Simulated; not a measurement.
**Slab bands of Ag(111)-(√3×√3)R30°-Pb surface alloy**

Wanted: the bands of Ag(111)-(√3×√3)R30°-Pb surface alloy, and its levels against the vacuum.

Main program and level: unnamed code; plane-wave DFT, PBE, built-in PAW, in the first sound run; inputs show where later runs differ.

This is a report of a sequence of runs, with most program output left out.

## Step 1: Starting point

The cell holds 15 atoms: 14 Ag and 1 Pb. Cell: a = 5.009 Å, b = 5.009 Å, c = 28.045 Å, α = 90.0°, β = 90.0°, γ = 60.0°. Vacuum lies along c.

## Step 2: Relaxing the slab

The structure is relaxed first, because levels and dipoles at a surface follow the positions of the outer atoms.

Contents of input.yaml:

```yaml
crystal:
  lattice:
    - [5.009206524, 0.0, 0.0]
    - [2.504603262, 4.3381001026, 0.0]
    - [0.0, 0.0, 28.0454504039]
  atoms:
    - { symbol: Ag, position: [0.0, 0.33333333, 0.3209076649] }
    - { symbol: Ag, position: [0.33333333, 0.66666667, 0.3209076649] }
    - { symbol: Ag, position: [0.66666667, 0.0, 0.3209076649] }
    - { symbol: Ag, position: [0.0, 0.0, 0.4051053714] }
    - { symbol: Ag, position: [0.33333333, 0.33333333, 0.4051053714] }
    - { symbol: Ag, position: [0.66666667, 0.66666667, 0.4051053714] }
    - { symbol: Ag, position: [0.0, 0.66666667, 0.4893030778] }
    - { symbol: Ag, position: [0.33333333, 0.0, 0.4893030778] }
    - { symbol: Ag, position: [0.66666667, 0.33333333, 0.4893030778] }
    - { symbol: Ag, position: [0.0, 0.33333333, 0.5735007843] }
    - { symbol: Ag, position: [0.33333333, 0.66666667, 0.5735007843] }
    - { symbol: Ag, position: [0.66666667, 0.0, 0.5735007843] }
    - { symbol: Ag, position: [0.0, 0.0, 0.6576984908] }
    - { symbol: Ag, position: [0.33333333, 0.33333333, 0.6576984908] }
    - { symbol: Pb, position: [0.66666667, 0.66666667, 0.6790923351] }
kpoints:
  mp_grid: { grid: [12, 12, 1] }
hamiltonian:
  xc: pbe
scf:
  occupations: { method: fermi_dirac, width: 0.1 }
  convergence: { dr2_threshold: 1.0e-08 }
efield:
  axis: 3
  dipole_correction: true
  ramp_position: 0.97
  ramp_width: 0.06
relax:
  f_tol: 0.01
  max_steps: 60
  constraints: [{ sites: [0, 1, 2, 3, 4, 5] }]
output:
  write_potential: true
  write_density: true
  volumetric_format: npy
```

The run is started by

```console
> dft run input.yaml --threads 4 --pin off --max-ram 12288MiB --backend cpu --events-out ev --progress --plain --runs-dir out
```

Elapsed: 93 s, on 4 threads of Intel Xeon 6975P-C (Granite Rapids), shared host; peak memory 2.9 GiB.

Step by step:

| step | energy less that of the first step (eV) | largest force component (eV/Å) |
| --- | --- | --- |
| 1 | 0.0000 | 0.1431 |
| 2 | -0.0391 | 0.0702 |
| 3 | -0.0411 | 0.0149 |
| 4 | -0.0413 | 0.0020 |

The run keeps the 6 symmetry operations that it works with, so distortions that break them were not tested.

The atoms that moved most (Å):

| atom | dx | dy | dz | length |
| --- | --- | --- | --- | --- |
| Pb15 | 0.000 | 0.000 | 0.221 | 0.221 |
| Ag14 | 0.000 | 0.000 | 0.133 | 0.133 |
| Ag13 | 0.000 | 0.000 | 0.133 | 0.133 |
| Ag12 | -0.009 | -0.015 | 0.109 | 0.110 |
| Ag10 | -0.009 | 0.015 | 0.109 | 0.110 |
| Ag11 | 0.017 | 0.000 | 0.109 | 0.110 |
| Ag9 | -0.003 | -0.005 | 0.052 | 0.052 |
| Ag8 | -0.003 | 0.005 | 0.052 | 0.052 |

Numbers from this step:

* energy at zero smearing: -118172.3849 eV
* work function, upper face: 3.930 eV
* work function, lower face: 4.460 eV
* dipole along the normal: 0.06359 e·Å
* step between the vacuum levels: -0.5295 eV

The relaxation took 4 steps and lowered the energy by 0.041 eV; the largest force on the free atoms ends at 0.0020 eV/Å.

The work function of the upper face is 3.93 eV.

## Step 3: Bands and layer weights

Projections on the atoms tell how each level spreads over the atomic layers. In a slab this thin or layered, weight on the outer layers doesn't make a level a surface state.

Contents of input.yaml:

```yaml
crystal:
  lattice:
    - [5.009206524, 0.0, 0.0]
    - [2.504603262, 4.3381001026, 0.0]
    - [0.0, 0.0, 28.0454504039]
  atoms:
    - { symbol: Ag, position: [1.7e-09, 0.3333333317, 0.3209076649] }
    - { symbol: Ag, position: [0.3333333317, 0.6666666667, 0.3209076649] }
    - { symbol: Ag, position: [0.6666666667, 1.7e-09, 0.3209076649] }
    - { symbol: Ag, position: [0.0, 0.0, 0.4051053714] }
    - { symbol: Ag, position: [0.3333333333, 0.3333333333, 0.4051053714] }
    - { symbol: Ag, position: [0.6666666667, 0.6666666667, 0.4051053714] }
    - { symbol: Ag, position: [0.0011034097, 0.6666666667, 0.491149835] }
    - { symbol: Ag, position: [0.3322299237, 0.0011034097, 0.491149835] }
    - { symbol: Ag, position: [0.6666666667, 0.3322299237, 0.491149835] }
    - { symbol: Ag, position: [-0.0034074873, 0.3367408206, 0.5773857271] }
    - { symbol: Ag, position: [0.3367408206, 0.6666666667, 0.5773857271] }
    - { symbol: Ag, position: [0.6666666667, -0.0034074873, 0.5773857271] }
    - { symbol: Ag, position: [0.0, 0.0, 0.66245578] }
    - { symbol: Ag, position: [0.3333333333, 0.3333333333, 0.66245578] }
    - { symbol: Pb, position: [0.6666666667, 0.6666666667, 0.6869779921] }
kpoints:
  mp_grid: { grid: [12, 12, 1] }
  band_path:
    path: [[0, 0, 0], [0.5, 0, 0], [0.66666667, 0.33333333, 0], [0, 0, 0]]
    npoints: 24
hamiltonian:
  xc: pbe
scf:
  occupations: { method: fermi_dirac, width: 0.05 }
  convergence: { dr2_threshold: 1.0e-09 }
efield:
  axis: 3
  dipole_correction: true
  ramp_position: 0.97
  ramp_width: 0.06
output:
  fatbands: true
  dos: { projected: true, e_range: [-8, 5] }
  write_potential: true
  write_density: true
  volumetric_format: npy
  elf: true
```

Wall time 2.8 min (4 threads); peak memory 5.4 GiB.

Numbers from this step:

```
energy at zero smearing        : -118172.3871 eV
work function, upper face      : 3.934 eV
work function, lower face      : 4.466 eV
dipole along the normal        : 0.06388 e·Å
step between the vacuum levels : -0.5320 eV
```

The density of states has structure finer than the step of the table below, so its rows give means over 0.5 eV, whole bins alone (the curve runs from -8 to 2 eV). Peaks (eV: height): -4.84: 60.6, -4.68: 71.8, -4.61: 64.9, -4.51: 64.7, -4.45: 62.2, -3.73: 59.8, -3.11: 63.5.

The density of states by energy, zero at the Fermi level; means over each step:

energy (eV), density of states (states/eV a cell) and a bar:
```
     -7.5        0.1 
     -7.0        0.9 
     -6.5        1.8 #
     -6.0       24.3 ##############
     -5.5       41.8 ########################
     -5.0       40.0 #######################
     -4.5       52.5 ##############################
     -4.0       43.0 #########################
     -3.5       47.3 ###########################
     -3.0       35.4 ####################
     -2.5        4.7 ###
     -2.0        3.6 ##
     -1.5        4.3 ##
     -1.0        4.0 ##
     -0.5        4.4 ##
      0.0        4.5 ##
      0.5        5.1 ###
      1.0        4.1 ##
      1.5        5.2 ###
```

Projected DOS per atom over height of the atomic layer and energy from the Fermi level. Layers: Ag3 Ag3 Ag3 Ag3 Ag2 Pb from below.

Ten even steps from '0' (0.00 states/eV) to '9' (4.65 states/eV), each cell a mean:
```
000001
000001
000001
000001
000002
000002
000001
000001
000001
000000
333200
877740
856770
756670
777790
446590
575750
265400
000000
000000
000000
000000
```
Columns: height of the atomic layer (Å) from 9 to 19.3 (not evenly spaced); rows upwards: energy from the Fermi level (eV) from -7.96 to 1.95.

The electronic bands at the labelled points (eV, zero at the Fermi level):

| point | band 137 | band 138 | band 139 | band 140 | band 141 | band 142 | band 143 | band 144 |
| --- | --- | --- | --- | --- | --- | --- | --- | --- |
| Γ | -0.27 | 0.73 | 1.98 | 1.98 | 2.49 | 3.06 | 3.06 | 3.35 |
| halfway | -0.85 | -0.28 | 0.30 | 0.45 | 0.69 | 1.14 | 1.44 | 1.75 |
| M | -2.11 | -1.16 | -0.76 | -0.74 | 0.14 | 0.35 | 0.72 | 1.12 |
| halfway | -2.07 | -1.92 | -1.25 | -0.93 | -0.62 | -0.42 | 0.51 | 1.00 |
| K | -2.76 | -2.21 | -1.78 | -1.78 | -0.68 | -0.20 | -0.20 | 0.84 |
| halfway | -0.87 | -0.65 | -0.25 | -0.20 | 0.46 | 0.63 | 0.91 | 1.73 |
| Γ | -0.27 | 0.73 | 1.98 | 1.98 | 2.49 | 3.06 | 3.06 | 3.35 |

Electrostatic potential energy in the ca plane at fractional y = 0.667, with atoms of Ag and Pb within 0.2 Å of it. With pseudopotentials it is smooth inside the atoms' cores, unlike the true potential.

Ten even steps from '0' (-35 eV) to '9' (9 eV), each cell a mean:
```
99999840003799999999998889999999999999999999
86789874236899999999976457999999999999999999
42247988789999999999840003799999999999999999
10026999999999999999610210689999999999999999
10016899999999999998601310689999999999999999
31147999999998888999730002799999999999999999
76679999999986335899874347899999999999999999
99999999999972001589998889999999999999999999
99999999999962001489999999999999999999999999
99999999889973102689999999999999999999999999
99999986567987546899999999999999999999999999
99999852015899889999999999999999999999999999
99999830003799999999999999999999999999999999
```
Columns run along c (16.0 Å, from fractional 0.39 to 0.96 of the cell; values clipped at the 3rd and 97th percentile), rows up along a (5.0 Å). Atoms in or near the plane, at fractional coordinates: Ag at (0.41, 0.67), Ag at (0.49, 0.00), Ag at (0.58, 0.34), Pb at (0.69, 0.67).

Valence density in the ca plane at fractional y = 0.667, with atoms of Ag and Pb within 0.2 Å of it. It is the smooth field of the valence electrons, not physical close to the nuclei.

Ten steps, logarithmic in the rise over the least value, from '0' (0 e/Å³) to '9' (18 e/Å³), each cell a mean:
```
11111258986211111000111111000000000000000000
23321135653111111100123332100000000000000000
57752112221111111101135653200000000000000000
79974111111001111101257875210000000000000000
79974111111001111101257875210000000000000000
57752111111111222101135664200000000000000000
23321111111124564211123332100000000000000000
11111011111136897411111111000000000000000000
11110011111137998521111110000000000000000000
11111111111126887311111100000000000000000000
11111124442113453211111100000000000000000000
11111247875211221111111100000000000000000000
11111259996211111000111100000000000000000000
```
Columns run along c (16.0 Å, from fractional 0.39 to 0.96 of the cell), rows up along a (5.0 Å). Atoms in or near the plane, at fractional coordinates: Ag at (0.41, 0.67), Ag at (0.49, 0.00), Ag at (0.58, 0.34), Pb at (0.69, 0.67).

ELF in the ca plane at fractional y = 0.667, with atoms of Ag and Pb within 0.2 Å of it. It is the smooth field of the valence electrons, not physical close to the nuclei.

Ten even steps from '0' (0.00) to '9' (0.81), each cell a mean:
```
22222247875222222112233444321000000000000000
23322235653222222222234445542100000000000000
56642222222122222222243235554200000000000000
69863222222112222222341004554210000000000000
79963222222112222222341004554210000000000000
56652222222212222222343235554210000000000000
23322222222223554222234445543100000000000000
22221112222236886422233444421000000000000000
22222122222236997422223332210000000000000000
22222112222225776322222222100000000000000000
22222223432223443222222221100000000000000000
12222246764222222122222222100000000000000000
12222258985222222112222332210000000000000000
```
Columns run along c (16.0 Å, from fractional 0.39 to 0.96 of the cell), rows up along a (5.0 Å). Atoms in or near the plane, at fractional coordinates: Ag at (0.41, 0.67), Ag at (0.49, 0.00), Ag at (0.58, 0.34), Pb at (0.69, 0.67).

The work function of the upper face is 3.93 eV.

## Step 4: With spin-orbit coupling

This step: plane-wave DFT, PBE, fully relativistic PAW with spin-orbit coupling.

Heavy atoms split their bands by spin-orbit coupling, so the bands are run again with fully relativistic files.

Changes to input.yaml since step 3:

```diff
@@ -21,12 +21,11 @@
     - { symbol: Pb, position: [0.6666666667, 0.6666666667, 0.6869779921] }
-kpoints:
-  mp_grid: { grid: [12, 12, 1] }
-  band_path:
-    path: [[0, 0, 0], [0.5, 0, 0], [0.66666667, 0.33333333, 0], [0, 0, 0]]
-    npoints: 24
 hamiltonian:
   xc: pbe
+  pseudopotentials: { kind: paw_fr }
+magnetization:
+  noncollinear: true
+  spin_orbit: true
 scf:
   occupations: { method: fermi_dirac, width: 0.05 }
-  convergence: { dr2_threshold: 1.0e-09 }
+  convergence: { dr2_threshold: 1.0e-08 }
 efield:
@@ -38,3 +37,2 @@
   fatbands: true
-  dos: { projected: true, e_range: [-8, 5] }
   write_potential: true
@@ -42,2 +40,6 @@
   volumetric_format: npy
-  elf: true
+kpoints:
+  mp_grid: { grid: [12, 12, 1] }
+  band_path:
+    path: [[0, 0, 0], [0.5, 0, 0], [0.66666667, 0.33333333, 0], [0, 0, 0]]
+    npoints: 14
```

Elapsed: 18 min, on 4 threads; peak memory 11 GiB.

This step gave:

```yaml
energy_at_zero_smearing: -118243.9650 eV
work_function_upper_face: 3.974 eV
work_function_lower_face: 4.478 eV
dipole_along_the_normal: 0.06056 e·Å
step_between_the_vacuum_levels: -0.5043 eV
```

The electronic bands at the labelled points (eV, zero at the Fermi level):

| point | band 277 | band 278 | band 279 | band 280 | band 281 | band 282 | band 283 | band 284 |
| --- | --- | --- | --- | --- | --- | --- | --- | --- |
| Γ | 1.45 | 1.45 | 2.39 | 2.39 | 2.64 | 2.64 | 3.04 | 3.04 |
| halfway | 0.16 | 0.26 | 0.46 | 0.48 | 0.70 | 0.74 | 1.13 | 1.16 |
| M | -0.86 | -0.86 | -0.65 | -0.65 | 0.12 | 0.12 | 0.39 | 0.39 |
| halfway | -1.26 | -1.24 | -0.98 | -0.88 | -0.62 | -0.62 | -0.43 | -0.41 |
| K | -1.82 | -1.82 | -1.74 | -1.72 | -0.68 | -0.68 | -0.24 | -0.24 |
| halfway | -0.25 | -0.25 | -0.20 | -0.20 | 0.42 | 0.47 | 0.62 | 0.62 |
| Γ | 1.45 | 1.45 | 2.39 | 2.39 | 2.64 | 2.64 | 3.04 | 3.04 |

The work function of the upper face is 3.97 eV.

## Step 5: Close to the zone centre

A Rashba splitting shows at small k, so a short path out of the zone centre is sampled finely.

Changes to input.yaml since step 4:

```diff
@@ -42,4 +42,2 @@
   mp_grid: { grid: [12, 12, 1] }
-  band_path:
-    path: [[0, 0, 0], [0.5, 0, 0], [0.66666667, 0.33333333, 0], [0, 0, 0]]
-    npoints: 14
+  band_path: { path: [[0, 0, 0], [0.2071, 0, 0]], npoints: 30 }
```

Elapsed: 14 min, on 4 threads; peak memory 11 GiB; 56 min of CPU time.

Electronic bands along the path, in eV, zero at the Fermi level:

| point | band 271 | band 272 | band 273 | band 274 | band 275 | band 276 | band 277 | band 278 |
| --- | --- | --- | --- | --- | --- | --- | --- | --- |
| Γ | -2.16 | -2.16 | -0.28 | -0.28 | 0.68 | 0.68 | 1.45 | 1.45 |
| halfway | -1.90 | -1.89 | -0.12 | -0.10 | 0.09 | 0.47 | 1.00 | 1.38 |
| end | -1.51 | -1.42 | -0.82 | -0.54 | 0.26 | 0.29 | 0.34 | 0.40 |

The levels on this short path go into the next step.

## Step 6: Spin splitting

This step: plane-wave DFT, PBE, fully relativistic PAW with spin-orbit coupling; spin splitting near the zone centre.

Levels that meet at the zone centre are followed outwards; a split that grows in proportion to k gives the Rashba parameter as ΔE/2k.

Numbers from this step:

```
largest split over 2k that stays linear in k : 3.069 eV Å
```

Groups of levels that meet at the zone centre and whose split, tested at two k, grows in proportion to k or stays under 1 meV; groups that fail this test are left out. Spin splitting, by row:

| level at the first point (eV from the Fermi level) | states | split at k = 0.030 1/A (eV) | split over 2k (eV Å) |
| --- | --- | --- | --- |
| -2.155 | 2 | 0.0039 | 0.06501 |
| 0.6775 | 2 | 0.1273 | 2.122 |
| 1.447 | 2 | 0.1841 | 3.069 |

## Step 7: A changed input

This step: plane-wave DFT, PBE, built-in PAW.

A run with a changed input: it repeats the earlier run with scf.n_extra_bands to 2, total_charge to 1 and crystal.symmetry to detect: false; its output block differs too.

Changes to input.yaml since step 5:

```diff
@@ -21,11 +21,14 @@
     - { symbol: Pb, position: [0.6666666667, 0.6666666667, 0.6869779921] }
+  symmetry: { detect: false }
+kpoints:
+  mp_grid: { grid: [12, 12, 1] }
+  band_path:
+    path: [[0, 0, 0], [0.5, 0, 0], [0.66666667, 0.33333333, 0], [0, 0, 0]]
+    npoints: 24
 hamiltonian:
   xc: pbe
-  pseudopotentials: { kind: paw_fr }
-magnetization:
-  noncollinear: true
-  spin_orbit: true
 scf:
   occupations: { method: fermi_dirac, width: 0.05 }
-  convergence: { dr2_threshold: 1.0e-08 }
+  convergence: { dr2_threshold: 1.0e-09 }
+  n_extra_bands: 2
 efield:
@@ -37,2 +40,3 @@
   fatbands: true
+  dos: { projected: true, e_range: [-8, 5] }
   write_potential: true
@@ -40,4 +44,2 @@
   volumetric_format: npy
-kpoints:
-  mp_grid: { grid: [12, 12, 1] }
-  band_path: { path: [[0, 0, 0], [0.2071, 0, 0]], npoints: 30 }
+total_charge: 1
```

Elapsed: 0.02 s, on 4 threads; peak memory 0.044 GiB.

The program refused the input before any cycle.

The program's message: “Error: efield: with total_charge ≠ 0 without external_charges — the saw-weighted dipole of a charged cell depends on the ramp position (the isolated-slab reference a dipole correction restores does no …”

## Step 8: Outcome

```
work function, upper face                    : 3.93 eV
work function, lower face                    : 4.47 eV
largest split over 2k that stays linear in k : 3.07 eV Å
```

**Reading.** No level at the symmetry points, from 3 eV under the Fermi level to 2.0 eV over it, passes the bound for weight on the outer layers. The strongest linear splitting near the zone centre, 3.07 eV·Å, belongs to the levels at 1.45 eV. The in-plane lattice is held at a typed value, so part of the relaxation answers the strain against the functional's own lattice constant. Image-potential states are missing at this level, since the potential falls off too fast in the vacuum.

[Logs are printed without paths, hosts, clocks, repeated set-up lines and the standing remarks that a program may print on its own settings, such as how far it seeks lower states.]

[Hosts, paths, dates, database ids (printed as entryN), source tags and the programs' standing remarks are cut or masked in the printed files.]

[Maps of the electrostatic potential energy from the program leave out the sawtooth potential of an applied field or a dipole correction, so their vacuum need not be flat; planar profiles and work functions include it.]

[The density of states shown here was stored with 400 of the rows of the run's finer table, so its peaks can read low, often by over a quarter, or be missed, and its means over a window can be off by a tenth or more.]
